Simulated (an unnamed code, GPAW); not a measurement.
# Cutoff, mesh and smearing for a 2-layer slab of Cr(100)

Aim: the settings at which the work function of a 2-layer slab of Cr(100) stops moving.

Method: unnamed-code plane waves; slab in vacuum with a dipole correction, relaxation, in the first sound run; inputs show where later runs differ, in GPAW 26.7.0 and the unnamed code.

### Step 1. Set-up

The cell holds 2 atoms: 2 Cr. Its edges and angles: a = 2.880 Å, b = 2.880 Å, c = 19.440 Å, α = 90.0°, β = 90.0°, γ = 90.0°. Vacuum lies along c.

### Step 2. Relaxing the atoms

Forces are removed first; all later runs use this geometry. The lowest 1 atoms are held at bulk positions and keep their forces.

File input.yaml:

```yaml
crystal:
  lattice:
    - [2.88, 0.0, 0.0]
    - [0.0, 2.88, 0.0]
    - [0.0, 0.0, 19.44]
  atoms:
    - { symbol: Cr, position: [0.5, 0.5, 0.462962963], spin: 2.0 }
    - { symbol: Cr, position: [0.0, 0.0, 0.537037037], spin: -2.0 }
magnetization:
  spin_polarized: true
kpoints:
  mp_grid: { grid: [11, 11, 1] }
hamiltonian:
  xc: pbe
scf:
  occupations: { method: fermi_dirac, width: 0.1 }
efield:
  axis: 3
  dipole_correction: true
  ramp_width: 0.05
relax:
  f_tol: 0.02
  max_steps: 60
  constraints: [{ sites: [0] }]
output:
  write_potential: true
  write_density: true
  volumetric_format: npy
```

Launch:

```
$ dft run input.yaml --threads 2 --pin off --max-ram 4096MiB --backend cpu --events-out ev --progress --plain --runs-dir out
```

Numbers of over 12 decimals in the logs are rounded to 6 here.

Output:

```text
Engine: dft, x86_64-unknown-linux-gnu
Pseudopotentials: kind: paw
Pseudopotential: Cr, paw, valence charge 14, recommended cutoff 420 eV (normal), Cr.paw
Functional definition: PBE
  parameter kappa = 0.804
  parameter beta = 0.066725
  exchange = pbe_x(kappa = kappa, mu = beta*pi^2/3)
  correlation = pbe_c(beta = beta)
Crystal: 2 atoms, lattice volume = 161.243 Å³
Basis set: ecut = 420 eV, 3149 PW (Γ), exchange–correlation on 40×40×270 points (8 copies of the dense FFT grid, shifted against one another)
Bands: 20, of which v1, the nominal top of the filled ones, is band 14 counted from 1 (13 counted from 0)
Symmetry: 8 space group operations
k-points: 21 of 121
Non-local potential: Cr, projectors of the file, l = 0: 3, l = 1: 2, l = 2: 3, l = 3: 1
PAW form: soft (Blöchl's): semilocal exchange-correlation on the pseudo side does not see the compensation charge
PAW one-centre angular grid: Cr, 590 points (default); XC on 64 Gauss nodes
Initial density: superposition of atomic densities (neutral atoms: chi_scale 0, normalization atom)
Starting moments: Σ|m| = 4 μB on 2 of 2 sites
Initial wavefunctions: pseudopotential atomic-orbital guess
Functional: x = pbe(κ = 0.804, μ = 0.219515), c = pbe(β = 0.066725)
SCF iter   1: F=—  HF=-6755.297471 eV  |F-HF|=—  |Δ(HF+E_count)|=         —  Δρ=3.39e-2 (↑3.39e-2 ↓3.39e-2)  dr2=9.20e0  dr2_m=1.65e-2  M=0.000 μB ∫|m|=3.897 μB  β_m=0.30  ethr=3.10e-3  p=0.000 e·Å  D=3.98e-14 V/Å  ΔV_dip=-0.00 eV  dr2_dipole=1.41e-12  V_vac-E_F(+/−)=5.34/5.34 eV  ⟨swp⟩=7.3  Hψ=4248  notcnv=0
Mixer restart at iter 1: flushing history
efield: sawtooth ramp at fractional position 0.9750 (placed from the atoms, in the widest stretch of the axis that holds none; the zero of the levels goes with the place), width 0.0500; the density the first Hamiltonian is built on has a dipole p = 0.000 e·Å; the dipole correction subtracts the counter field D = 3.98e-14 V/Å, which shifts the + side's vacuum level by -0.00 eV against the − side's; the planar-averaged density in the ramp window peaks in size at 8.2e-6 e/Å³
preconditioner: auto → LDOS  [metal: Δε(μ)=0.024 eV  Ē_g=3.959 eV  σ=0.100 eV  W_gap=0.06  n_scr=12 (ndim 8)  ℏωp=10.1 eV  f_vac=0.699  D(μ)=2.65/eV (n_scr^D=10)]
spin=Collinear: LDOS preconditioning applied to the charge; magnetization (m = ρ↑ − ρ↓) channel mixes plain (no charge-response kernel on spin).
SCF iter   2: F=—  HF=-6752.532936 eV  |F-HF|=—  |Δ(HF+E_count)|=    2.76e0  Δρ=1.46e-2 (↑1.46e-2 ↓1.46e-2)  dr2=1.42e0  dr2_m=9.61e-2  M=-0.000 μB ∫|m|=4.245 μB  β_m=0.38  ethr=3.10e-3  p=-0.000 e·Å  D=-2.07e-5 V/Å  ΔV_dip=0.00 eV  dr2_dipole=1.75e-9  V_vac-E_F(+/−)=4.87/4.87 eV  ⟨swp⟩=2.2  Hψ=2045  notcnv=0
density mixer auto → msr1: a metal under ldos (density of states about μ 2.81 of a free-electron gas's, 12 screened modes)
SCF iter   3: F=—  HF=-6752.207809 eV  |F-HF|=—  |Δ(HF+E_count)|=   3.25e-1  Δρ=1.09e-2 (↑1.09e-2 ↓1.09e-2)  dr2=1.23e-1  dr2_m=1.44e-1  M=-0.000 μB ∫|m|=4.588 μB  β_m=0.69  ethr=3.10e-3  p=-0.000 e·Å  D=-1.85e-5 V/Å  ΔV_dip=0.00 eV  dr2_dipole=2.51e-8  V_vac-E_F(+/−)=4.38/4.37 eV  ⟨swp⟩=2.0  Hψ=1548  notcnv=0
SCF iter   4: F=—  HF=-6753.158124 eV  |F-HF|=—  |Δ(HF+E_count)|=         —  Δρ=3.53e-2 (↑3.53e-2 ↓3.53e-2)  dr2=1.48e-1  dr2_m=1.80e0  M=0.000 μB ∫|m|=6.891 μB  β_m=1.00  ethr=4.38e-4  p=0.000 e·Å  D=1.79e-5 V/Å  ΔV_dip=-0.00 eV  dr2_dipole=3.83e-8  V_vac-E_F(+/−)=3.74/3.74 eV  ⟨swp⟩=2.0  Hψ=1442  notcnv=0  κ⁻¹=3.5e-3(r=2)
SCF iter   5: F=—  HF=-6752.855460 eV  |F-HF|=—  |Δ(HF+E_count)|=   3.03e-1  Δρ=1.08e-2 (↑1.08e-2 ↓1.08e-2)  dr2=4.63e-1  dr2_m=3.05e-2  M=-0.000 μB ∫|m|=7.216 μB  β_m=0.69  ethr=1.79e-4  p=-0.000 e·Å  D=-3.49e-6 V/Å  ΔV_dip=0.00 eV  dr2_dipole=1.42e-8  V_vac-E_F(+/−)=3.84/3.84 eV  ⟨swp⟩=2.9  Hψ=1939  notcnv=0
SCF iter   6: F=—  HF=-6752.726099 eV  |F-HF|=—  |Δ(HF+E_count)|=   1.29e-1  Δρ=7.69e-3 (↑7.68e-3 ↓7.69e-3)  dr2=5.69e-3  dr2_m=8.43e-2  M=0.000 μB ∫|m|=6.920 μB  β_m=0.61  ethr=1.79e-4  p=0.000 e·Å  D=1.45e-5 V/Å  ΔV_dip=-0.00 eV  dr2_dipole=2.59e-8  V_vac-E_F(+/−)=3.60/3.60 eV  ⟨swp⟩=2.4  Hψ=1890  notcnv=0
SCF iter   7: F=—  HF=-6752.721104 eV  |F-HF|=—  |Δ(HF+E_count)|=   5.00e-3  Δρ=5.09e-3 (↑5.09e-3 ↓5.09e-3)  dr2=7.53e-3  dr2_m=3.56e-2  M=0.000 μB ∫|m|=6.880 μB  β_m=0.80  ethr=2.03e-5  p=-0.000 e·Å  D=-8.27e-6 V/Å  ΔV_dip=0.00 eV  dr2_dipole=1.45e-10  V_vac-E_F(+/−)=3.61/3.61 eV  ⟨swp⟩=2.1  Hψ=1262  notcnv=0
SCF iter   8: F=—  HF=-6752.714120 eV  |F-HF|=—  |Δ(HF+E_count)|=   6.98e-3  Δρ=1.06e-3 (↑1.06e-3 ↓1.06e-3)  dr2=2.18e-4  dr2_m=1.59e-3  M=0.000 μB ∫|m|=6.900 μB  β_m=0.90  ethr=2.03e-5  p=0.000 e·Å  D=7.47e-6 V/Å  ΔV_dip=-0.00 eV  dr2_dipole=5.40e-9  V_vac-E_F(+/−)=3.60/3.60 eV  ⟨swp⟩=2.1  Hψ=1474  notcnv=0
SCF iter   9: F=—  HF=-6752.713879 eV  |F-HF|=—  |Δ(HF+E_count)|=   2.40e-4  Δρ=8.36e-5 (↑7.35e-5 ↓8.36e-5)  dr2=3.31e-5  dr2_m=3.13e-6  M=-0.000 μB ∫|m|=6.909 μB  β_m=0.95  ethr=7.77e-7  p=-0.000 e·Å  D=-1.35e-5 V/Å  ΔV_dip=0.00 eV  dr2_dipole=3.21e-9  V_vac-E_F(+/−)=3.59/3.59 eV  ⟨swp⟩=2.5  Hψ=1524  notcnv=0
SCF iter  10: F=—  HF=-6752.713890 eV  |F-HF|=—  |Δ(HF+E_count)|=   1.07e-5  Δρ=1.31e-4 (↑1.31e-4 ↓1.05e-4)  dr2=4.27e-6  dr2_m=2.00e-5  M=0.000 μB ∫|m|=6.910 μB  β_m=0.79  ethr=1.18e-7  p=0.000 e·Å  D=2.45e-5 V/Å  ΔV_dip=-0.00 eV  dr2_dipole=2.74e-9  V_vac-E_F(+/−)=3.58/3.58 eV  ⟨swp⟩=2.5  Hψ=1369  notcnv=0
SCF iter  11: F=-6752.713886 eV  HF=-6752.713886 eV  |F-HF|=2.18e-7  |Δ(HF+E_count)|=   3.96e-6  Δρ=2.68e-5 (↑1.41e-5 ↓2.68e-5)  dr2=4.40e-7  dr2_m=5.97e-7  M=-0.000 μB ∫|m|=6.910 μB  ethr=1.52e-8  p=-0.000 e·Å  D=-2.60e-6 V/Å  ΔV_dip=0.00 eV  dr2_dipole=1.49e-8  V_vac-E_F(+/−)=3.58/3.58 eV  ⟨swp⟩=8.2  Hψ=5885  notcnv=0
SCF 1 converged in 11 iterations: F = -6752.713886 eV  dr2 = 4.40e-7
  greatest PAW one-centre occupation: 1.000 electrons in one spin orbital (limit 2), on the Cr atom at site 1 (counted from 0), in its partial waves of l = 0
relax step   1: F+E_penalty+E_count = -6752.71388590 eV  Δ(F+E_penalty+E_count) = +0.000e0 eV  max|allowed force component| = 6.787e-1 eV/Å  Δτ_max = 0.0000 Å  (11 SCF iters, dr2 threshold 1.00e-5 eV, accepted)
Initial density: handed on by an earlier stage of this run
Starting moments: Σ|m| = 4 μB on 2 of 2 sites; this step starts from the density that it was given
Initial wavefunctions: those handed on with the density
iter 1 solved again at ethr=1.13e-4 eV; its pass at ethr=3.10e-3 eV (dr2=3.15e-2 eV) is discarded
[...]
SCF iter   5: F=—  HF=-6752.775924 eV  |F-HF|=—  |Δ(HF+E_count)|=   5.26e-5  Δρ=1.04e-4 (↑5.12e-5 ↓1.04e-4)  dr2=1.21e-5  dr2_m=6.86e-6  M=0.000 μB ∫|m|=6.047 μB  β_m=0.68  ethr=2.56e-7  p=0.000 e·Å  D=1.50e-4 V/Å  ΔV_dip=-0.00 eV  dr2_dipole=4.68e-8  V_vac-E_F(+/−)=3.60/3.60 eV  ⟨swp⟩=2.7  Hψ=1477  notcnv=0
SCF iter   6: F=—  HF=-6752.775924 eV  |F-HF|=—  |Δ(HF+E_count)|=   3.17e-7  Δρ=1.77e-5 (↑1.77e-5 ↓1.35e-5)  dr2=5.53e-7  dr2_m=2.36e-7  M=-0.000 μB ∫|m|=6.048 μB  β_m=0.71  ethr=4.31e-8  p=0.000 e·Å  D=6.82e-5 V/Å  ΔV_dip=-0.00 eV  dr2_dipole=2.64e-10  V_vac-E_F(+/−)=3.60/3.60 eV  ⟨swp⟩=2.3  Hψ=1300  notcnv=0
SCF iter   7: F=-6752.775925 eV  HF=-6752.775925 eV  |F-HF|=1.73e-7  |Δ(HF+E_count)|=   7.68e-7  Δρ=1.49e-5 (↑1.49e-5 ↓1.26e-5)  dr2=4.09e-7  dr2_m=1.77e-7  M=-0.000 μB ∫|m|=6.047 μB  ethr=1.98e-9  p=0.000 e·Å  D=3.27e-5 V/Å  ΔV_dip=-0.00 eV  dr2_dipole=4.98e-9  V_vac-E_F(+/−)=3.60/3.60 eV  ⟨swp⟩=8.3  Hψ=5932  notcnv=0
SCF 3 converged in 7 iterations: F = -6752.775925 eV  dr2 = 4.09e-7
relax step   3: F+E_penalty+E_count = -6752.77592490 eV  Δ(F+E_penalty+E_count) = -2.309e-2 eV  max|allowed force component| = 4.189e-2 eV/Å  Δτ_max = 0.1138 Å  (7 SCF iters, dr2 threshold 1.17e-5 eV, accepted)
SCF iter   1: F=—  HF=-6752.776161 eV  |F-HF|=—  |Δ(HF+E_count)|=         —  Δρ=8.09e-4 (↑7.88e-4 ↓8.09e-4)  dr2=3.96e-4  dr2_m=8.46e-4  M=-0.003 μB ∫|m|=6.093 μB  β_m=0.30  ethr=2.19e-5  p=0.000 e·Å  D=3.27e-5 V/Å  ΔV_dip=-0.00 eV  dr2_dipole=1.72e-5  V_vac-E_F(+/−)=3.60/3.60 eV  ⟨swp⟩=2.0  Hψ=1982  notcnv=0
efield: sawtooth ramp at fractional position 0.9750 (handed on by an earlier solve), width 0.0500; the density the first Hamiltonian is built on has a dipole p = 0.000 e·Å; the dipole correction subtracts the counter field D = 3.27e-5 V/Å, which shifts the + side's vacuum level by -0.00 eV against the − side's; the planar-averaged density in the ramp window peaks in size at 8.5e-6 e/Å³
preconditioner: auto → LDOS  [metal: Δε(μ)=0.023 eV  Ē_g=3.943 eV  σ=0.100 eV  W_gap=0.06  n_scr=8 (ndim 8)  ℏωp=10.1 eV  f_vac=0.724  D(μ)=1.32/eV (n_scr^D=6)]
spin=Collinear: LDOS preconditioning applied to the charge; magnetization (m = ρ↑ − ρ↓) channel mixes plain (no charge-response kernel on spin).
SCF iter   2: F=—  HF=-6752.776069 eV  |F-HF|=—  |Δ(HF+E_count)|=   9.27e-5  Δρ=5.27e-4 (↑5.15e-4 ↓5.27e-4)  dr2=1.59e-4  dr2_m=3.64e-4  M=-0.002 μB ∫|m|=6.092 μB  β_m=0.57  ethr=1.41e-6  p=-0.000 e·Å  D=-1.66e-5 V/Å  ΔV_dip=0.00 eV  dr2_dipole=7.93e-6  V_vac-E_F(+/−)=3.60/3.60 eV  ⟨swp⟩=2.0  Hψ=1328  notcnv=0
density mixer auto → msr1: a metal under ldos (density of states about μ 1.47 of a free-electron gas's, 12 screened modes)
SCF iter   3: F=—  HF=-6752.776106 eV  |F-HF|=—  |Δ(HF+E_count)|=   3.71e-5  Δρ=1.12e-4 (↑1.12e-4 ↓1.02e-4)  dr2=6.88e-6  dr2_m=1.48e-5  M=-0.000 μB ∫|m|=6.094 μB  β_m=0.55  ethr=5.66e-7  p=-0.000 e·Å  D=-8.98e-5 V/Å  ΔV_dip=0.00 eV  dr2_dipole=6.33e-8  V_vac-E_F(+/−)=3.60/3.60 eV  ⟨swp⟩=2.3  Hψ=1241  notcnv=0
SCF iter   4: F=—  HF=-6752.776108 eV  |F-HF|=—  |Δ(HF+E_count)|=   2.35e-6  Δρ=2.13e-5 (↑1.72e-5 ↓2.13e-5)  dr2=8.02e-7  dr2_m=3.48e-7  M=0.000 μB ∫|m|=6.093 μB  β_m=0.64  ethr=2.46e-8  p=-0.000 e·Å  D=-5.73e-5 V/Å  ΔV_dip=0.00 eV  dr2_dipole=6.24e-8  V_vac-E_F(+/−)=3.60/3.60 eV  ⟨swp⟩=2.9  Hψ=1672  notcnv=0
SCF iter   5: F=—  HF=-6752.776113 eV  |F-HF|=—  |Δ(HF+E_count)|=   4.65e-6  Δρ=8.66e-6 (↑8.66e-6 ↓7.14e-6)  dr2=2.06e-7  dr2_m=4.76e-8  M=-0.000 μB ∫|m|=6.093 μB  β_m=0.66  ethr=2.86e-9  p=-0.000 e·Å  D=-1.74e-5 V/Å  ΔV_dip=0.00 eV  dr2_dipole=2.78e-10  V_vac-E_F(+/−)=3.60/3.60 eV  ⟨swp⟩=2.6  Hψ=1561  notcnv=0
SCF iter   6: F=—  HF=-6752.776113 eV  |F-HF|=—  |Δ(HF+E_count)|=   5.21e-7  Δρ=3.60e-6 (↑3.60e-6 ↓3.50e-6)  dr2=3.71e-8  dr2_m=1.35e-8  M=-0.000 μB ∫|m|=6.093 μB  β_m=0.83  ethr=7.35e-10  p=-0.000 e·Å  D=-9.87e-6 V/Å  ΔV_dip=0.00 eV  dr2_dipole=1.19e-9  V_vac-E_F(+/−)=3.60/3.60 eV  ⟨swp⟩=2.0  Hψ=1104  notcnv=0
SCF iter   7: F=-6752.776113 eV  HF=-6752.776113 eV  |F-HF|=3.56e-8  |Δ(HF+E_count)|=   2.04e-7  Δρ=1.93e-6 (↑1.93e-6 ↓1.21e-6)  dr2=3.93e-8  dr2_m=6.28e-10  M=-0.000 μB ∫|m|=6.093 μB  ethr=1.32e-10  p=-0.000 e·Å  D=-3.80e-7 V/Å  ΔV_dip=0.00 eV  dr2_dipole=3.95e-9  V_vac-E_F(+/−)=3.60/3.60 eV  ⟨swp⟩=6.6  Hψ=5133  notcnv=0
SCF 4 converged in 7 iterations: F = -6752.776113 eV  dr2 = 3.93e-8
relax step   4: F+E_penalty+E_count = -6752.77611338 eV  Δ(F+E_penalty+E_count) = -1.885e-4 eV  max|allowed force component| = 6.236e-4 eV/Å  Δτ_max = 0.0091 Å  (7 SCF iters, accepted)
NSCF: frozen V_eff on 21 k-points
the band table was solved once a step of the walk had ended and its energy, with any forces and stress, was formed, with the checks that follow a solve (5314 applications of the Hamiltonian). They found nothing against the state; the energy, forces and stress were not computed again (output.eigenvalues in the input reference)
WARN: The output density's exchange-correlation potential varies sharply where the density is thin. Do not read a vacuum level from v_tot or v_xc, or from such a field of the output density. On a cell that repeats whose density bears no net charge and no dipole along the vacuum's axis use v_es (v_loc + v_h of the components); under efield.dipole_correction with no amplitude use v_es + v_field, which holds any externa [...]
SCF converged after 7 iterations
Magnetization: -0.0000 μB (14.0000 up, 14.0000 down)
Absolute magnetization: 6.0928 μB (∫|ρ↑−ρ↓|, with the PAW one-centre terms)
Spin contamination: 2.3138 ħ² per cell (⟨S²⟩ above its minimum at these occupations)
Per-site moments (μB) at R_I (Å): [(2.522927, 0.989033), (-2.522946, 0.989033)]
Free energy (F): -6752.776113 eV
Harris-Foulkes:  -6752.776113 eV  (|F-HF|=3.56e-8)
Internal energy: -6752.734561 eV  (E = F + TS)
E sigma→0 (E₀):  -6752.755337 eV
Entropy (-TS):   -0.041552 eV (-20.776 meV/atom)
Fermi energy:    -0.117206 eV
Dipole field:    D = -0.000095 V/Å  (p = -0.000084 e·Å, saw-weighted, corrected)
Work function:   Φ+ = 3.5989 eV   Φ− = 3.5971 eV
Levels:          The Fermi level and band energies are counted from a zero that moves with the ramp; work functions are not
--- Per-component energies (eV) ---
  E_band       = -824.236431
  E_kinetic    = 683.945208
  E_local      = -23650.618790  (includes V_loc(G=0)·N_el)
  E_nonlocal   = 167.109174
  E_hartree    = 11408.509157
  E_xc         = -275.715955
  E_vxc        = -351.302606  (∫ρ·V_xc dr)
  E_paw        = -2397.411906  (= ΣΔE_a)
  E_vpaw       = -490.383483  (= ΣTr[D̂ρ^β])
  E_aug_tail   = 0.000709  (compensation charges beyond the density's cutoff)
  E_efield     = 0.000000  (sawtooth field / dipole correction)
  E_vefield    = -0.000231  (∫n·V_field dr)
  E_ewald      = 7311.447841
  E_smearing   = -0.041552  (= −TS)
  E_closure    = 0.000000  (closes the sum)
  Σ components = -6752.776113   (vs F -6752.776113, Δ=0.00e0)
--- Forces (eV/Å), atoms counted from 1 ---
  atom   1  Cr     0.00000000     0.00000000    -0.00046613
  atom   2  Cr     0.00000000     0.00000000     0.00062365
  max |Σ_I F_I| component: 1.58e-4 eV/Å
--- Band table (eV; the first three rows and the last of 42) ---
  k-point 0 ↑: bands = [... 10 lower, -3.2399, -1.2033, -0.9815, -0.9815, -0.7258, 0.5260, 0.6725, 1.9847, ... 2 higher]
  k-point 1 ↑: bands = [... 10 lower, -3.1546, -1.4045, -1.0240, -0.8156, -0.7030, 0.5110, 0.7375, 2.0069, ... 2 higher]
  k-point 2 ↑: bands = [... 10 lower, -2.8191, -1.6411, -1.1597, -1.0114, -0.2413, 0.4663, 0.9914, 2.0261, ... 2 higher]
  k-point 20 ↓: bands = [... 10 lower, -2.2850, -2.1661, 0.0405, 0.0523, 0.5389, 0.8098, 2.0772, 2.6543, ... 2 higher]
--- Relaxed structure (4 steps of the walk, 4 accepted, 0 SCFs on fresh bases) ---
  F+E_penalty+E_count = -6752.77611338 eV   max|allowed force component| = 6.236e-4 eV/Å
  atoms:
    - { symbol: Cr, position: [0.5, 0.5, 0.462962963] }
    - { symbol: Cr, position: [0, 0.0, 0.528062] }
```

Run time: 33 s. Hardware: 2 threads of Intel Xeon Platinum 8375C at 2.90GHz (Ice Lake), shared host; peak memory 0.52 GiB; 62 s of CPU time.

Relaxation path:

```
step  energy less that of the first step (eV)  largest force component (eV/Å)
   1                                   0.0000                          0.6787
   2                                  -0.0390                          0.4330
   3                                  -0.0620                          0.0419
   4                                  -0.0622                          0.0006
```

The run keeps the 8 symmetry operations that it works with, so distortions that break them were not tested.

The atoms that moved most (Å):

```csv
atom,dx,dy,dz,length
Cr2,0.000,0.000,-0.174,0.174
```

Final coordinates:

```cif
data_structure
_symmetry_space_group_name_H-M 'P 1'
_symmetry_Int_Tables_number 1
_cell_length_a 2.8800
_cell_length_b 2.8800
_cell_length_c 19.4400
_cell_angle_alpha 90.000
_cell_angle_beta 90.000
_cell_angle_gamma 90.000
_cell_volume 161.24
loop_
_atom_site_label
_atom_site_type_symbol
_atom_site_fract_x
_atom_site_fract_y
_atom_site_fract_z
_atom_site_occupancy
Cr1 Cr 0.50000 0.50000 0.46296 1
Cr2 Cr 0.00000 0.00000 0.52806 1
```

This step gave:

```
free energy             : -6752.7761 eV
smearing term TS        : 0.04155 eV
absolute magnetization  : 6.093 μB
site moments            : 2.523, -2.523 μB
symmetry operations     : 8
upper work function     : 3.599 eV
lower work function     : 3.597 eV
dipole along the normal : -8.42e-5 e·Å
dipole field            : -9.45e-5 V/Å
vacuum level above      : 3.482 eV
vacuum level below      : 3.480 eV
```

Electrostatic potential energy of an electron (with the applied field's), less the Fermi level, planar mean against z:

| z (Å) | electrostatic potential energy of an electron (with the applied field's), less the Fermi level, planar mean (eV) |
| --- | --- |
| 0.0 | 3.60 |
| 0.5 | 3.60 |
| 1.0 | 3.60 |
| 1.5 | 3.60 |
| 2.0 | 3.60 |
| 2.5 | 3.60 |
| 3.0 | 3.60 |
| 3.5 | 3.60 |
| 4.0 | 3.60 |
| 4.5 | 3.60 |
| 5.0 | 3.59 |
| 5.5 | 3.58 |
| 6.0 | 3.55 |
| 6.5 | 3.47 |
| 7.0 | 3.21 |
| 7.5 | 2.46 |
| 8.0 | 0.142 |
| 8.5 | -7.11 |
| 9.0 | -11.4 |
| 9.5 | -11.2 |
| 10.0 | -11.4 |
| 10.5 | -10.2 |
| 11.0 | -3.24 |
| 11.5 | 1.57 |
| 12.0 | 2.91 |
| 12.5 | 3.37 |
| 13.0 | 3.52 |
| 13.5 | 3.57 |
| 14.0 | 3.59 |
| 14.5 | 3.59 |
| 15.0 | 3.60 |
| 15.5 | 3.60 |
| 16.0 | 3.60 |
| 16.5 | 3.60 |
| 17.0 | 3.60 |
| 17.5 | 3.60 |
| 18.0 | 3.60 |
| 18.5 | 3.60 |
| 19.0 | 3.60 |

Valence density, planar mean against z:

| z (Å) | density (e/Å³) | rho spin (e/Å³) |
| --- | --- | --- |
| 4.5 | 5.0e-5 | 3.0e-5 |
| 5.0 | 1.4e-4 | 8.9e-5 |
| 5.5 | 3.8e-4 | 2.5e-4 |
| 6.0 | 0.00113 | 7.2e-4 |
| 6.5 | 0.00337 | 0.00208 |
| 7.0 | 0.0101 | 0.00602 |
| 7.5 | 0.0295 | 0.0169 |
| 8.0 | 0.0963 | 0.0482 |
| 8.5 | 0.636 | 0.165 |
| 9.0 | 1.86 | 0.334 |
| 9.5 | 0.858 | 0.0876 |
| 10.0 | 1.44 | -0.239 |
| 10.5 | 1.46 | -0.286 |
| 11.0 | 0.241 | -0.0900 |
| 11.5 | 0.0532 | -0.0292 |
| 12.0 | 0.0179 | -0.0105 |
| 12.5 | 0.00602 | -0.00365 |
| 13.0 | 0.00202 | -0.00126 |
| 13.5 | 6.8e-4 | -4.4e-4 |
| 14.0 | 2.4e-4 | -1.6e-4 |
| 14.5 | 8.6e-5 | -5.5e-5 |
| 15.0 | 2.0e-5 | -1.9e-5 |

Site moment by atom:

```csv
atom,site moment (μB)
Cr1,2.52
Cr2,-2.52
```

The relaxation lowered the energy of the cell by 0.0622 eV.

[end of part 1 of 3]

[Logs are printed without paths, hosts, clocks, repeated set-up lines and the standing remarks that a program may print on its own settings, such as how far it seeks lower states.]

[Hosts, paths, dates, database ids (printed as entryN), source tags and the programs' standing remarks are cut or masked in the printed files.]
